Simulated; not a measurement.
# Graphene on SnS2: bands of a van der Waals stack, part 2 of 3

Aim: the bands of graphene on SnS2, sorted by sheet, and how their edges line up. Spin–orbit coupling is left out of the bands unless a step names it.

DFT, LDA, plane-wave PAW, default files, scalar-relativistic.

So far, work function, upper face (eV): step 2 (relaxing the atoms) 4.57.

## (3) Unfolding onto the small cell (continued)

Sums over each group's atoms; a table of it gives point samples, which can step over narrow peaks. DOS of the group against E, zero at the Fermi level; values in states/eV:

| E (eV) | upper: C 2p | lower: S 3p | lower: S 3s | lower: Sn 5p | upper: C 2s | lower: Sn 5s | lower: Sn 4d |
| --- | --- | --- | --- | --- | --- | --- | --- |
| -23 | 0 | 0 | 0 | 0 | 0 | 0 | 0 |
| -22 | 2.6e-4 | 0.193 | 0.113 | 0.0237 | 1.2e-5 | 0.00299 | 74.1 |
| -21 | 0 | 0 | 0 | 0 | 0 | 0 | 0 |
| -20 | 0 | 0 | 0 | 0 | 0 | 0 | 0 |
| -19 | 0.216 | 0.00150 | 6.0e-4 | 9.1e-4 | 2.29 | 6.5e-5 | 0 |
| -18 | 0.743 | 5.9e-4 | 4.3e-4 | 3.7e-4 | 1.92 | 3.3e-5 | 0 |
| -17 | 0.894 | 3.4e-4 | 4.1e-4 | 2.3e-4 | 1.55 | 1.6e-5 | 0 |
| -16 | 0.956 | 2.3e-4 | 5.6e-4 | 1.6e-4 | 1.24 | 5.3e-6 | 0 |
| -15 | 1.60 | 0.0631 | 0.769 | 0.0609 | 1.77 | 0.435 | 0.00128 |
| -14 | 2.21 | 0.141 | 1.75 | 0.565 | 2.47 | 0.514 | 0.00393 |
| -13 | 1.96 | 0.0911 | 5.62 | 1.77 | 1.25 | 0.125 | 0.0263 |
| -12 | 2.34 | 0.00247 | 0.253 | 0.0262 | 1.19 | 0.00542 | 0.00366 |
| -11 | 1.66 | 3.7e-4 | 3.6e-4 | 1.2e-4 | 0.808 | 6.8e-5 | 0 |
| -10 | 3.42 | 6.5e-4 | 2.1e-4 | 1.2e-4 | 0.871 | 1.5e-4 | 0 |
| -9 | 2.52 | 0.00548 | 1.9e-4 | 5.6e-5 | 0.372 | 0.00885 | 0 |
| -8 | 5.28 | 1.36 | 0.469 | 0.0312 | 0.798 | 1.82 | 0.00525 |
| -7 | 6.04 | 0.502 | 0.296 | 0.00723 | 0.413 | 0.510 | 9.7e-4 |
| -6 | 8.51 | 1.84 | 0.357 | 0.773 | 0.236 | 0.167 | 0.00299 |
| -5 | 5.07 | 3.75 | 0.301 | 1.56 | 0.0931 | 0.0185 | 0.0122 |
| -4 | 4.78 | 5.91 | 0.234 | 1.99 | 0.0594 | 0.0649 | 0.0112 |
| -3 | 3.67 | 3.57 | 0.114 | 0.700 | 0.00883 | 0.0262 | 0.00982 |
| -2 | 2.94 | 18.4 | 0.116 | 0.324 | 0.00393 | 0.0286 | 0.0802 |
| -1 | 0.914 | 0.0776 | 0.00177 | 0.00282 | 2.2e-5 | 0.00110 | 3.6e-4 |
| 0 | 0.338 | 0.656 | 0.0127 | 0.0159 | 1.4e-4 | 0.432 | 0.00114 |
| 1 | 1.85 | 4.43 | 0.103 | 0.224 | 4.0e-4 | 2.69 | 0.00344 |
| 2 | 4.58 | 0.129 | 0.0386 | 0.126 | 1.8e-4 | 0.0683 | 1.3e-4 |
| 3 | 2.80 | 0.368 | 0.363 | 1.48 | 5.3e-4 | 0.0147 | 3.9e-4 |
| 4 | 2.29 | 1.17 | 0.355 | 3.40 | 0.00315 | 0.0105 | 6.8e-4 |

Simulated valence spectra by photon energy, shown to 13 eV, since a deeper line would dwarf them at some energies; the 100 % can be that line's tail at the edge; this run's widths, added to any smearing of the DOS itself: Gaussian 0.35 eV, Lorentzian 0.05 eV. Intensity against binding energy, zero at the Fermi level; values in % of the maximum within 13 eV:

| binding energy (eV) | 21.2 eV | 100 eV | 400 eV | 1486.7 eV | 5950 eV |
| --- | --- | --- | --- | --- | --- |
| -1.0 | 0.174 | 0.176 | 0.151 | 0.0717 | 0.0380 |
| -0.5 | 0.254 | 0.250 | 0.216 | 0.102 | 0.0628 |
| 0.0 | 0.881 | 0.824 | 1.08 | 0.745 | 1.01 |
| 0.5 | 7.99 | 7.18 | 1.73 | 0.368 | 0.199 |
| 1.0 | 12.5 | 11.2 | 3.69 | 0.930 | 0.292 |
| 1.5 | 37.7 | 33.1 | 43.4 | 16.0 | 4.09 |
| 2.0 | 48.2 | 42.0 | 75.5 | 29.2 | 8.30 |
| 2.5 | 52.7 | 46.6 | 36.9 | 13.9 | 5.49 |
| 3.0 | 46.5 | 41.3 | 25.6 | 10.6 | 5.92 |
| 3.5 | 64.1 | 57.0 | 41.9 | 19.3 | 12.0 |
| 4.0 | 56.4 | 50.6 | 36.4 | 17.5 | 11.9 |
| 4.5 | 70.0 | 64.9 | 33.2 | 14.7 | 10.3 |
| 5.0 | 60.7 | 56.3 | 29.8 | 13.8 | 9.84 |
| 5.5 | 64.7 | 61.9 | 30.3 | 13.3 | 9.51 |
| 6.0 | 88.5 | 84.8 | 29.6 | 11.5 | 9.67 |
| 6.5 | 96.3 | 97.2 | 34.3 | 14.6 | 15.7 |
| 7.0 | 64.7 | 68.3 | 25.3 | 9.99 | 10.9 |
| 7.5 | 52.0 | 56.9 | 27.4 | 14.6 | 18.5 |
| 8.0 | 51.0 | 62.1 | 36.1 | 20.0 | 26.8 |
| 8.5 | 31.4 | 43.4 | 32.1 | 19.7 | 28.4 |
| 9.0 | 31.5 | 40.5 | 16.8 | 4.15 | 2.50 |
| 9.5 | 26.5 | 39.1 | 18.5 | 4.22 | 1.55 |
| 10.0 | 34.1 | 49.5 | 22.9 | 5.11 | 1.77 |
| 10.5 | 22.8 | 38.5 | 20.3 | 4.81 | 1.70 |
| 11.0 | 17.5 | 38.5 | 21.9 | 5.37 | 1.96 |
| 11.5 | - | 49.9 | 28.8 | 7.28 | 2.83 |
| 12.0 | - | 52.4 | 37.1 | 16.3 | 11.9 |
| 12.5 | - | 51.5 | 98.3 | 98.2 | 98.1 |

Maxima picked by a test of local sharpness, so broad peaks and shoulders can be missing; peaks within 0.45 eV of a curve's cut are left out. Valence peaks, by row, the first 40 of 64 rows:

| photon energy (eV) | binding energy (eV) | height (% of the maximum within 13 eV) | main shell | its share (%) |
| --- | --- | --- | --- | --- |
| 21.2 | 10 | 34.64 | C 2p | 93.37 |
| 21.2 | 9.25 | 33.44 | C 2p | 93.42 |
| 21.2 | 8.65 | 39.75 | C 2p | 92.27 |
| 21.2 | 7.9 | 54.61 | C 2p | 93.95 |
| 21.2 | 7.15 | 70.81 | C 2p | 96.64 |
| 21.2 | 6.4 | 100 | C 2p | 97.72 |
| 21.2 | 5.2 | 72.87 | C 2p | 92.42 |
| 21.2 | 4.5 | 70.93 | C 2p | 92.25 |
| 21.2 | 3.45 | 64.42 | C 2p | 87.3 |
| 21.2 | 2.55 | 53.23 | C 2p | 87.31 |
| 21.2 | 1.85 | 51.69 | C 2p | 63.78 |
| 21.2 | 0.75 | 15 | C 2p | 98.63 |
| 100 | 22.1 | 111.2 | Sn 4d | 99.58 |
| 100 | 18.8 | 63.93 | C 2s | 94.51 |
| 100 | 18.35 | 62.89 | C 2s | 90.59 |
| 100 | 17.85 | 62.77 | C 2s | 87.07 |
| 100 | 17.2 | 63.29 | C 2s | 83.57 |
| 100 | 16.55 | 64.52 | C 2s | 80.62 |
| 100 | 15.7 | 66.82 | C 2s | 77.68 |
| 100 | 14.8 | 69.16 | C 2s | 73.97 |
| 100 | 13.95 | 80.41 | C 2s | 74.2 |
| 100 | 7.9 | 66.27 | C 2p | 69.37 |
| 100 | 7.15 | 75.74 | C 2p | 80.93 |
| 100 | 6.45 | 100 | C 2p | 87.42 |
| 100 | 5.2 | 68.05 | C 2p | 88.63 |
| 100 | 4.55 | 65.84 | C 2p | 88.79 |
| 400 | 22.1 | 1394 | Sn 4d | 99.85 |
| 400 | 18.8 | 53.4 | C 2s | 97.87 |
| 400 | 17.85 | 48.96 | C 2s | 96.58 |
| 400 | 17.2 | 47.73 | C 2s | 95.86 |
| 400 | 16.55 | 47.28 | C 2s | 95.16 |
| 400 | 15.7 | 47.64 | C 2s | 94.25 |
| 400 | 14.8 | 58.03 | C 2s | 76.26 |
| 400 | 13.95 | 69.78 | C 2s | 73.96 |
| 400 | 12.45 | 100 | S 3s | 70.29 |
| 400 | 7.95 | 36.67 | C 2s | 43.47 |
| 400 | 6.45 | 35.25 | C 2p | 39.91 |
| 400 | 5.2 | 33.75 | S 3p | 47.22 |
| 400 | 3.45 | 42.04 | S 3p | 67.65 |
| 400 | 1.85 | 81.52 | S 3p | 90.78 |

From the Fermi level. Table of planar mean, electrostatic potential by z:

| z (Å) | planar mean, electrostatic potential (eV) |
| --- | --- |
| 0.0 | 5.10 |
| 0.5 | 5.30 |
| 1.0 | 5.50 |
| 1.5 | 5.53 |
| 2.0 | 5.53 |
| 2.5 | 5.53 |
| 3.0 | 5.53 |
| 3.5 | 5.53 |
| 4.0 | 5.53 |
| 4.5 | 5.52 |
| 5.0 | 5.48 |
| 5.5 | 5.32 |
| 6.0 | 4.53 |
| 6.5 | 0.814 |
| 7.0 | -4.85 |
| 7.5 | -6.34 |
| 8.0 | -5.48 |
| 8.5 | -2.35 |
| 9.0 | -3.91 |
| 9.5 | -6.14 |
| 10.0 | -5.93 |
| 10.5 | -2.85 |
| 11.0 | 3.07 |
| 11.5 | 4.44 |
| 12.0 | 3.39 |
| 12.5 | -3.37 |
| 13.0 | -25.3 |
| 13.5 | -17.7 |
| 14.0 | 0.362 |
| 14.5 | 3.96 |
| 15.0 | 4.58 |
| 15.5 | 4.69 |
| 16.0 | 4.71 |
| 16.5 | 4.71 |
| 17.0 | 4.71 |
| 17.5 | 4.71 |
| 18.0 | 4.71 |
| 18.5 | 4.71 |
| 19.0 | 4.71 |
| 19.5 | 4.79 |
| 20.0 | 4.99 |

The intensity has structure finer than the step of the table below, so its rows give means over 1 eV, whole bins alone (the curve runs from -24.2 to 1.43 eV). Peaks (eV: height): C K -6.4: 99.7; C K, E along x -14.0: 29.7, -6.4: 104; C K, E along y -14.0: 29.7, -6.4: 104; C K, E along z -6.3: 92.7, -2.6: 132; S K-beta -2.0: 99.6.

Shapes are the site's partial DOS without matrix elements, which overweights lines from ligand s bands. Intensity against emission energy less the core level's binding energy, zero at the Fermi level; means over each step; 7 of 9 lines; values in % of the unpolarised maximum:

| emission energy less the core level's binding energy (eV) | C K | C K, E along x | C K, E along y | C K, E along z | S K-beta | S K-beta, E along x | S K-beta, E along y |
| --- | --- | --- | --- | --- | --- | --- | --- |
| -23 | 0.0539 | 0.0684 | 0.0684 | 0.0250 | 0.291 | 0.284 | 0.284 |
| -22 | 0.0701 | 0.0897 | 0.0897 | 0.0309 | 0.725 | 0.730 | 0.730 |
| -21 | 0.0948 | 0.127 | 0.127 | 0.0310 | 0.213 | 0.213 | 0.213 |
| -20 | 0.198 | 0.280 | 0.280 | 0.0353 | 0.147 | 0.143 | 0.143 |
| -19 | 2.97 | 4.43 | 4.43 | 0.0425 | 0.159 | 0.148 | 0.148 |
| -18 | 8.45 | 12.7 | 12.7 | 0.0498 | 0.179 | 0.168 | 0.168 |
| -17 | 11.9 | 17.8 | 17.8 | 0.0583 | 0.215 | 0.200 | 0.200 |
| -16 | 14.3 | 21.4 | 21.4 | 0.0721 | 0.307 | 0.263 | 0.263 |
| -15 | 16.1 | 24.0 | 24.0 | 0.223 | 0.806 | 0.542 | 0.542 |
| -14 | 16.5 | 24.6 | 24.6 | 0.337 | 1.32 | 1.04 | 1.04 |
| -13 | 17.8 | 26.2 | 26.2 | 0.820 | 1.18 | 1.04 | 1.04 |
| -12 | 25.4 | 37.9 | 37.9 | 0.507 | 0.821 | 0.814 | 0.814 |
| -11 | 22.7 | 33.9 | 33.9 | 0.247 | 0.802 | 0.845 | 0.845 |
| -10 | 28.5 | 42.5 | 42.5 | 0.385 | 1.33 | 1.50 | 1.50 |
| -9 | 33.6 | 50.0 | 50.0 | 0.862 | 4.89 | 6.32 | 6.32 |
| -8 | 44.5 | 56.8 | 56.8 | 19.9 | 11.3 | 13.9 | 13.9 |
| -7 | 71.8 | 76.6 | 76.6 | 62.2 | 10.2 | 9.46 | 9.46 |
| -6 | 87.6 | 90.0 | 90.0 | 82.8 | 19.6 | 19.8 | 19.8 |
| -5 | 64.7 | 57.8 | 57.8 | 78.5 | 33.1 | 36.7 | 36.7 |
| -4 | 58.1 | 42.7 | 42.7 | 88.9 | 47.7 | 50.1 | 50.1 |
| -3 | 50.9 | 22.7 | 22.7 | 107 | 54.9 | 54.2 | 54.2 |
| -2 | 36.7 | 1.21 | 1.21 | 108 | 88.1 | 73.1 | 73.1 |
| -1 | 16.9 | 0.349 | 0.349 | 50.0 | 30.4 | 25.0 | 25.0 |
| 0 | 2.33 | 0.207 | 0.207 | 6.48 | 5.88 | 5.13 | 5.13 |

Sums over each group's atoms; left-over states aren't shared out by site. Site centres, by row:

| group | element | shell | occupied states | centre of occupied part (eV) | centre up to the window's top (eV) |
| --- | --- | --- | --- | --- | --- |
| upper | C | 2s | 16.09 | -14.32 | -14.32 |
| upper | C | 2p | 55.12 | -7.381 | -5.907 |
| lower | S | 3s | 14.25 | -11.91 | -10.7 |
| lower | S | 3p | 36.25 | -3.546 | -2.517 |
| lower | Sn | 5s | 4.993 | -9.082 | -5.483 |
| lower | Sn | 5p | 8.031 | -7.104 | -1.43 |
| lower | Sn | 4d | 39.99 | -22.02 | -22.02 |

Shapes are the site's partial DOS without matrix elements, which overweights lines from ligand s bands. Emission peaks, by row, the first 40 of 44 rows:

| line | energy (eV) | height (%) |
| --- | --- | --- |
| C K | -10 | 31.77 |
| C K | -8.75 | 36.48 |
| C K | -7.1 | 69.48 |
| C K | -6.35 | 100 |
| C K | -5.3 | 69.32 |
| C K | -4.5 | 64.81 |
| C K | -3.5 | 59.27 |
| C K | -2.65 | 48.09 |
| C K, E along x | -13.95 | 29.81 |
| C K, E along x | -12.15 | 39.42 |
| C K, E along x | -10 | 47.46 |
| C K, E along x | -8.75 | 54.2 |
| C K, E along x | -7.9 | 67.33 |
| C K, E along x | -6.35 | 103.9 |
| C K, E along x | -4.6 | 55.82 |
| C K, E along x | -3.9 | 44.05 |
| C K, E along y | -13.95 | 29.81 |
| C K, E along y | -12.15 | 39.42 |
| C K, E along y | -10 | 47.46 |
| C K, E along y | -8.75 | 54.2 |
| C K, E along y | -7.9 | 67.33 |
| C K, E along y | -6.35 | 103.9 |
| C K, E along y | -4.6 | 55.82 |
| C K, E along y | -3.9 | 44.05 |
| C K, E along z | -7.35 | 65.06 |
| C K, E along z | -6.25 | 92.67 |
| C K, E along z | -5.1 | 84.2 |
| C K, E along z | -4.35 | 92.93 |
| C K, E along z | -3.45 | 106 |
| C K, E along z | -2.55 | 132.8 |
| S K-beta | -8.15 | 12.02 |
| S K-beta | -3.5 | 53.77 |
| S K-beta | -1.95 | 100 |
| S K-beta, E along x | -8.2 | 15.51 |
| S K-beta, E along x | -3.6 | 54.33 |
| S K-beta, E along x | -1.95 | 80.86 |
| S K-beta, E along y | -8.2 | 15.51 |
| S K-beta, E along y | -3.6 | 54.33 |
| S K-beta, E along y | -1.95 | 80.86 |
| S K-beta, E along z | -3.4 | 53.26 |

Recipe: projected DOS times atomic cross section and asymmetry factor (linear light, 0° from the polarisation), occupied states only, Fermi edge at 20 K, a Lorentzian width of 0.05 eV growing by 0 eV per eV of binding energy, and a resolution of 0.35 eV. Each atom is damped by exp[−depth/(λ cos θ)], θ = 75° from the normal, λ from the universal curve. Curves are cut 10 eV under the photon energy, above any shell that the free atom's threshold puts out of reach, or at the lower edge of the window: 11.2 eV at 21.2 eV, 24.2 eV at 100 eV, 24.2 eV at 400 eV, 24.2 eV at 1486.7 eV and 24.2 eV at 5950 eV. Matrix elements of the solid and inelastic losses aren't modelled, nor non-dipole terms, which matter above 3 keV.

How the area divides among the shells (%):

| shell | 21.2 eV | 100 eV | 400 eV | 1486.7 eV | 5950 eV |
| --- | --- | --- | --- | --- | --- |
| S 3s | 0.0 | 1.2 | 6.6 | 9.3 | 21.4 |
| S 3p | 6.9 | 2.8 | 9.9 | 4.3 | 2.0 |
| Sn 5s | 0.0 | 0.1 | 0.9 | 2.0 | 9.8 |
| Sn 5p | 0.6 | 0.0 | 0.7 | 1.8 | 5.1 |
| Sn 4d | 0.0 | 5.7 | 51.0 | 74.7 | 56.2 |
| C 2s | 1.9 | 40.6 | 25.2 | 7.6 | 5.5 |
| C 2p | 90.6 | 49.5 | 5.7 | 0.4 | 0.1 |

Cross sections used, in Mb an electron:

| shell | 21.2 eV | 100 eV | 400 eV | 1486.7 eV | 5950 eV |
| --- | --- | --- | --- | --- | --- |
| S 3s | - | 0.12 | 0.013 | 9.8e-4 | 3.4e-5 |
| S 3p | 1.1 | 0.13 | 0.0092 | 2.5e-4 | 2.5e-6 |
| Sn 5s | 0.0091 | 0.032 | 0.0053 | 6.1e-4 | 4.4e-5 |
| Sn 5p | 0.64 | 0.012 | 0.0029 | 3.7e-4 | 1.7e-5 |
| Sn 4d | - | 0.20 | 0.054 | 0.0037 | 5.0e-5 |
| C 2s | 0.58 | 0.18 | 0.0095 | 3.1e-4 | 5.1e-6 |
| C 2p | 2.7 | 0.079 | 0.0010 | 9.8e-6 | 4.0e-8 |

Regions along c: top from 11.6 to 20.0 Å, bottom from 0.4 to 11.6 Å.

States with weight above 0.08 nearest the zero at K of the zone, within the window kept, -6.0 to 3.4 eV (levels that the program groups as degenerate share a row):

| E (eV) | weight, total | weight, top | weight, bottom |
| --- | --- | --- | --- |
| -1.86 | 0.23 | 0.01 | 0.22 |
| -1.85 | 0.11 | 0.00 | 0.11 |
| -1.78 | 0.73 | 0.01 | 0.71 |
| -1.76 | 0.36 | 0.00 | 0.36 |
| -1.65 | 0.09 | 0.00 | 0.09 |
| 0.00 | 0.37 | 0.03 | 0.34 |
| 0.01 | 0.17 | 0.00 | 0.17 |
| 0.18 | 0.98 | 0.96 | 0.02 |
| 0.18 | 0.97 | 0.95 | 0.02 |
| 3.15 | 0.32 | 0.00 | 0.32 |

States with weight above 0.08 nearest the zero at Γ of the zone, within the window kept, -6.0 to 3.4 eV (levels that the program groups as degenerate share a row):

| E (eV) | weight, total | weight, top | weight, bottom |
| --- | --- | --- | --- |
| -2.85 | 2.00 | 2.00 | 0.00 |
| -2.19 | 0.60 | 0.03 | 0.56 |
| 0.00 | 0.12 | 0.00 | 0.11 |
| 0.78 | 0.25 | 0.03 | 0.22 |
| 2.05 | 0.26 | 0.00 | 0.26 |

States with weight above 0.08 nearest the zero at M of the zone, within the window kept, -6.0 to 3.4 eV (levels that the program groups as degenerate share a row):

| E (eV) | weight, total | weight, top | weight, bottom |
| --- | --- | --- | --- |
| -4.57 | 0.48 | 0.00 | 0.48 |
| -3.20 | 0.37 | 0.02 | 0.35 |
| -3.19 | 0.35 | 0.00 | 0.35 |
| -2.33 | 0.43 | 0.38 | 0.05 |
| -2.31 | 0.39 | 0.35 | 0.04 |
| -1.99 | 0.15 | 0.01 | 0.15 |
| -1.85 | 0.33 | 0.23 | 0.10 |
| 0.93 | 0.33 | 0.07 | 0.26 |
| 1.00 | 0.28 | 0.01 | 0.27 |
| 1.86 | 0.92 | 0.89 | 0.03 |

The largest force component on a free atom is 0.099 eV/Å. The relaxation held a dispersion term that this run leaves out, so the two needn't agree; the term doesn't enter the levels. The work function differs by 0.15 eV from that of the relaxation's coarser mesh, a measure of the mesh error. At the Fermi level the DOS is 1.44 states/eV a cell, a small value.

The run (SCF, states at listed k-points and DOS, LDA, Sn2C9S4, 30 atoms, k-mesh 6×6×1, cutoff 420 eV) took 4.5 min on 4 threads of Arm Neoverse V1, shared host.

[end of part 2 of 3]

[Hosts, paths, dates, database ids (printed as entryN), source tags and the programs' standing remarks are cut or masked in the printed files.]

[Maps of the electrostatic potential energy from the program leave out the sawtooth potential of an applied field or a dipole correction, so their vacuum need not be flat; work functions include it.]
